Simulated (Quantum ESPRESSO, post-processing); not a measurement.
# 2H-WS2 on 2H-MoS2, AA' stacking, stepped through the field along the normal, part 4 of 4

Wanted: a table for 2H-WS2 on 2H-MoS2, AA' stacking against the field along the normal, and what can be fitted to it.

Quantum ESPRESSO 7.5; plane-wave DFT, PBE, GBRV ultrasoft pseudopotentials.

So far. Step 2 (Variable-cell relaxation of the reference):  The last row is no step: it is a fresh SCF in the final cell with a new plane-wave basis, +1 meV from the row before. Step 5 (Bands along a path, 0 V/Å): Along this path the valence top lies at Γ and the conduction bottom at K.

## (7) SCF with pw.x, 0.4 V/Å

Contents of m9.scf.in:

```
&control
  prefix = 'm9.scf'
  outdir = './out'
  pseudo_dir = './pseudo'
  calculation = 'scf'
  tprnfor = .true.
  tefield = .true.
  dipfield = .true.
/
&system
  ibrav = 0
  nat = 6
  ntyp = 3
  ecutwfc = 40
  ecutrho = 200
  occupations = 'smearing'
  smearing = 'fd'
  degauss = 0.002
  edir = 3
  emaxpos = 0.97
  eopreg = 0.04
  eamp = 0.00777876
  nbnd = 32
/
&electrons
  conv_thr = 1e-09
  mixing_beta = 0.4
  electron_maxstep = 120
  mixing_mode = 'plain'
  startingpot = 'file'
/
ATOMIC_SPECIES
  S   32.0600  s_pbe_v1.4.uspp.F.UPF
  Mo  95.9500  mo_pbe_v1.uspp.F.UPF
  W   183.8400  w_pbe_v1.2.uspp.F.UPF
CELL_PARAMETERS angstrom
  3.15601791800000 0.00000000000000 0.00000000000000
  -1.57800895900000 2.73319169200000 0.00000000000000
  0.00000000000000 0.00000000000000 26.93821797000000
ATOMIC_POSITIONS crystal
  S   0.333333333300 0.666666666700 0.326264900900
  Mo  0.000000000000 0.000000000000 0.384374284800
  S   0.333333333300 0.666666666700 0.442437374400
  S   0.000000000000 0.000000000000 0.553124984500
  W   0.333333333300 0.666666666700 0.611669973600
  S   0.000000000000 0.000000000000 0.670266756600
K_POINTS automatic
  12 12 1 0 0 0
```

Run with:

```console
$ cp -r out/m0.scf.save out/m9.scf.save
$ OMP_NUM_THREADS=1 mpirun -n 4 pw.x -nk 4 -in m9.scf.in > m9.scf.out
```

The log of the run:

```text
[banner, memory and clock lines left out]
Program PWSCF v.7.5 starts
[...]
number of electrons       =        52.00
     number of Kohn-Sham states=           32
     kinetic-energy cutoff     =      40.0000  Ry
     charge density cutoff     =     200.0000  Ry
[...]
number of k points=    74  Fermi-Dirac smearing, width (Ry)=  0.0020
[...]
Dense  grid:    75103 G-vectors     FFT dimensions: (  27,  27, 240)
[...]
The initial density is read from file :
[...]
negative rho (up, down):  6.877E-02 0.000E+00
[...]
Starting wfcs are   42 randomized atomic wfcs
[...]
negative rho (up, down):  6.832E-02 0.000E+00
[...]
estimated scf accuracy    <       3.67889240 Ry
[...]
negative rho (up, down):  6.732E-02 0.000E+00
[...]
estimated scf accuracy    <    1845.97470282 Ry
[...]
negative rho (up, down):  6.748E-02 0.000E+00
[...]
estimated scf accuracy    <      19.16241832 Ry
[...]
negative rho (up, down):  6.744E-02 0.000E+00
[...]
estimated scf accuracy    <       0.13251072 Ry
[...]
negative rho (up, down):  6.746E-02 0.000E+00
[...]
estimated scf accuracy    <       0.05097095 Ry
[...]
negative rho (up, down):  6.749E-02 0.000E+00
[...]
estimated scf accuracy    <       0.01570863 Ry
[...]
negative rho (up, down):  6.752E-02 0.000E+00
[...]
estimated scf accuracy    <       0.01303087 Ry
[...]
negative rho (up, down):  6.756E-02 0.000E+00
[...]
estimated scf accuracy    <       0.01018891 Ry
[...]
negative rho (up, down):  6.760E-02 0.000E+00
[...]
estimated scf accuracy    <       0.00916510 Ry
[...]
negative rho (up, down):  6.770E-02 0.000E+00
[...]
estimated scf accuracy    <       0.00656506 Ry
[...]
negative rho (up, down):  6.853E-02 0.000E+00
[...]
estimated scf accuracy    <       0.00246834 Ry
[...]
negative rho (up, down):  6.851E-02 0.000E+00
[...]
estimated scf accuracy    <       0.00036238 Ry
[...]
negative rho (up, down):  6.886E-02 0.000E+00
[...]
estimated scf accuracy    <       0.00073846 Ry
[...]
negative rho (up, down):  6.885E-02 0.000E+00
[...]
estimated scf accuracy    <       0.00001643 Ry
[...]
negative rho (up, down):  6.875E-02 0.000E+00
[...]
estimated scf accuracy    <       0.00000718 Ry
[...]
negative rho (up, down):  6.873E-02 0.000E+00
[...]
estimated scf accuracy    <       0.00000064 Ry
[...]
negative rho (up, down):  6.874E-02 0.000E+00
[...]
estimated scf accuracy    <       0.00000060 Ry
[...]
negative rho (up, down):  6.874E-02 0.000E+00
[...]
estimated scf accuracy    <       0.00000001 Ry
[...]
negative rho (up, down):  6.874E-02 0.000E+00
[...]
estimated scf accuracy    <       0.00000003 Ry
[...]
negative rho (up, down):  6.874E-02 0.000E+00
[...]
estimated scf accuracy    <          6.0E-09 Ry
[...]
negative rho (up, down):  6.874E-02 0.000E+00
[...]
Computed dipole along edir(3) :
        Dipole                0.3753 Ry au,          0.9539 Debye
        Dipole field          0.0030 Ry au,
        E field amplitude [Ha a.u.]:  7.7788E-03
        Potential amp.        0.4663 Ry
        Total length         48.8696 bohr
[...]
the Fermi energy is     2.8133 ev
!    total energy              =    -395.24442079 Ry
     estimated scf accuracy    <          6.6E-10 Ry
     smearing contrib. (-TS)   =      -0.00000000 Ry
     internal energy E=F+TS    =    -395.24442079 Ry
[...]
one-electron contribution =   -3278.04047714 Ry
     hartree contribution      =    1644.00818427 Ry
     xc contribution           =     -94.54671501 Ry
     ewald contribution        =    1333.33929692 Ry
     electric field correction =      -0.00470982 Ry
     convergence has been achieved in  21 iterations
     negative rho (up, down):  6.874E-02 0.000E+00
[...]
Total force =     0.007702     Total SCF correction =     0.000180
[...]
```

The job ended after 3.4 min (4 MPI ranks of Arm Neoverse V1, shared host; peak memory 1 GiB; 13 min of CPU time).

Numbers from this step:

| Item | Value |
| --- | --- |
| free energy | -5377.5743 eV |
| Fermi energy | 2.813 eV |
| dipole along the normal | 0.1986 e·Å |
| valence top, on the run's zero | 2.334 eV |
| conduction bottom, on the run's zero | 3.311 eV |
| gap by band count | 0.9766 eV |

## (8) Ground state, -0.4 V/Å

m10.scf.in, as its differences from the input of step 7:

```diff
@@ -1,3 +1,3 @@
 &control
-  prefix = 'm9.scf'
+  prefix = 'm10.scf'
   outdir = './out'
@@ -21,3 +21,3 @@
   eopreg = 0.04
-  eamp = 0.00777876
+  eamp = -0.00777876
   nbnd = 32
```

Run with:

```console
$ cp -r out/m0.scf.save out/m10.scf.save
$ OMP_NUM_THREADS=1 mpirun -n 4 pw.x -nk 4 -in m10.scf.in > m10.scf.out
```

The log of the run:

```text
[banner, memory and clock lines left out]
Program PWSCF v.7.5 starts
[...]
number of electrons       =        52.00
     number of Kohn-Sham states=           32
     kinetic-energy cutoff     =      40.0000  Ry
     charge density cutoff     =     200.0000  Ry
[...]
number of k points=    74  Fermi-Dirac smearing, width (Ry)=  0.0020
[...]
Dense  grid:    75103 G-vectors     FFT dimensions: (  27,  27, 240)
[...]
The initial density is read from file :
[...]
negative rho (up, down):  6.877E-02 0.000E+00
[...]
Starting wfcs are   42 randomized atomic wfcs
[...]
negative rho (up, down):  6.882E-02 0.000E+00
[...]
estimated scf accuracy    <       0.97777488 Ry
[...]
negative rho (up, down):  6.737E-02 0.000E+00
[...]
estimated scf accuracy    <     975.69304248 Ry
[...]
negative rho (up, down):  6.732E-02 0.000E+00
[...]
estimated scf accuracy    <       0.33979256 Ry
[...]
negative rho (up, down):  6.728E-02 0.000E+00
[...]
estimated scf accuracy    <       0.04920461 Ry
[...]
negative rho (up, down):  6.726E-02 0.000E+00
[...]
estimated scf accuracy    <       0.03271912 Ry
[...]
negative rho (up, down):  6.727E-02 0.000E+00
[...]
estimated scf accuracy    <       0.03069848 Ry
[...]
negative rho (up, down):  6.730E-02 0.000E+00
[...]
estimated scf accuracy    <       0.02768180 Ry
[...]
negative rho (up, down):  6.731E-02 0.000E+00
[...]
estimated scf accuracy    <       0.02318519 Ry
[...]
negative rho (up, down):  6.733E-02 0.000E+00
[...]
estimated scf accuracy    <       0.02073213 Ry
[...]
negative rho (up, down):  6.739E-02 0.000E+00
[...]
estimated scf accuracy    <       0.01703264 Ry
[...]
negative rho (up, down):  6.925E-02 0.000E+00
[...]
estimated scf accuracy    <       0.00944158 Ry
[...]
negative rho (up, down):  6.919E-02 0.000E+00
[...]
estimated scf accuracy    <       0.00009868 Ry
[...]
negative rho (up, down):  6.876E-02 0.000E+00
[...]
estimated scf accuracy    <       0.00001880 Ry
[...]
negative rho (up, down):  6.881E-02 0.000E+00
[...]
estimated scf accuracy    <       0.00003704 Ry
[...]
negative rho (up, down):  6.878E-02 0.000E+00
[...]
estimated scf accuracy    <       0.00000612 Ry
[...]
negative rho (up, down):  6.876E-02 0.000E+00
[...]
estimated scf accuracy    <       0.00000213 Ry
[...]
negative rho (up, down):  6.878E-02 0.000E+00
[...]
estimated scf accuracy    <       0.00000133 Ry
[...]
negative rho (up, down):  6.878E-02 0.000E+00
[...]
estimated scf accuracy    <       0.00000013 Ry
[...]
negative rho (up, down):  6.878E-02 0.000E+00
[...]
estimated scf accuracy    <       0.00000002 Ry
[...]
negative rho (up, down):  6.878E-02 0.000E+00
[...]
estimated scf accuracy    <       0.00000003 Ry
[...]
negative rho (up, down):  6.878E-02 0.000E+00
[...]
estimated scf accuracy    <          1.2E-09 Ry
[...]
negative rho (up, down):  6.878E-02 0.000E+00
[...]
Computed dipole along edir(3) :
        Dipole               -0.3679 Ry au,         -0.9352 Debye
        Dipole field         -0.0029 Ry au,
        E field amplitude [Ha a.u.]: -7.7788E-03
        Potential amp.       -0.4721 Ry
        Total length         48.8696 bohr
[...]
the Fermi energy is     2.8272 ev
!    total energy              =    -395.24430710 Ry
     estimated scf accuracy    <          3.6E-10 Ry
     smearing contrib. (-TS)   =      -0.00000000 Ry
     internal energy E=F+TS    =    -395.24430710 Ry
[...]
one-electron contribution =   -3278.03773549 Ry
     hartree contribution      =    1644.00551899 Ry
     xc contribution           =     -94.54674833 Ry
     ewald contribution        =    1333.33929692 Ry
     electric field correction =      -0.00463918 Ry
     convergence has been achieved in  22 iterations
     negative rho (up, down):  6.878E-02 0.000E+00
[...]
Total force =     0.007736     Total SCF correction =     0.000136
[...]
```

Wall time 3.4 min (4 MPI ranks); peak memory 1 GiB; 14 min of CPU time.

Read from the output:

```
free energy                          : -5377.5728 eV
Fermi energy                         : 2.827 eV
dipole along the normal              : -0.1947 e·Å
valence top, on the run's zero       : 2.168 eV
conduction bottom, on the run's zero : 3.468 eV
gap by band count                    : 1.301 eV
```

## (9) The series side by side

The series in one table, energies over the lowest:

```csv
the field along the normal,dipole (e Å),gap along the path (eV),"upper vacuum line at the top atoms, over the zero (eV)","lower vacuum line at the bottom atoms, over the zero (eV)",energy (eV)
-0.4 V/Å,-0.1947,1.301,5.562,5.185,0.0015
-0.3 V/Å,-0.1455,1.319,5.516,5.244,0.0186
-0.2 V/Å,-0.09639,1.323,5.466,5.298,0.0306
-0.1 V/Å,-0.0472,1.284,5.412,5.349,0.0378
-0.05 V/Å,-0.02265,1.258,5.384,5.372,0.0396
0 V/Å,0.001936,1.231,5.354,5.395,0.0401
0.05 V/Å,0.02648,1.203,5.324,5.417,0.0394
0.1 V/Å,0.05101,1.173,5.294,5.437,0.0374
0.2 V/Å,0.1002,1.111,5.229,5.476,0.0299
0.3 V/Å,0.1495,1.046,5.159,5.514,0.0174
0.4 V/Å,0.1986,0.9764,5.089,5.548,0.0000
```

## (10) By hand

4πα/A = 180.95 × 0.4911 e Å²/V / 8.626 Å² = 10.30 Å.

In linear response the energy changes by −(p₀ + p)E/2: at 0.2 V/Å, −(0.0019 + 0.1002) × 0.2/2 = -0.0102 eV; the runs give -0.0102 eV.

## (11) What came out

```json
{"4πα/A from the weak fields": "10.30 Å", "gap along the path, at -0.4 V/Å and at 0.4 V/Å": "1.30, 0.98 eV", "upper vacuum line at the top atoms, over the zero, at -0.4 V/Å and at 0.4 V/Å": "5.56, 5.09 eV", "lower vacuum line at the bottom atoms, over the zero, at -0.4 V/Å and at 0.4 V/Å": "5.19, 5.55 eV"}
```

In words: The series holds 11 members; 4πα/A from the weak fields: 10.30 Å (PBE, GBRV ultrasoft). The strongest fields leave the weak-field line by 0.1 % of the induced dipole. From -0.4 V/Å to 0.4 V/Å the gap along the path goes from 1.30 to 0.98 eV by way of 1.32 at -0.2 V/Å. From -0.4 V/Å to 0.4 V/Å the upper vacuum line at the top atoms, over the zero falls from 5.56 to 5.09 eV. From -0.4 V/Å to 0.4 V/Å the lower vacuum line at the bottom atoms, over the zero rises from 5.19 to 5.55 eV. Ions are held; semilocal gaps are too small; in strong fields empty levels can belong to the vacuum; one stacking. The layers share one strained lattice.

[Logs are printed without paths, hosts, clocks, repeated set-up lines and the standing remarks that a program may print on its own settings, such as how far it seeks lower states.]

[Hosts, paths, dates, database ids (printed as entryN), source tags and the programs' standing remarks are cut or masked in the printed files.]

[Maps of the electrostatic potential energy from the unnamed code leave out the sawtooth potential of an applied field or a dipole correction, so their vacuum need not be flat; planar profiles and work functions include it.]
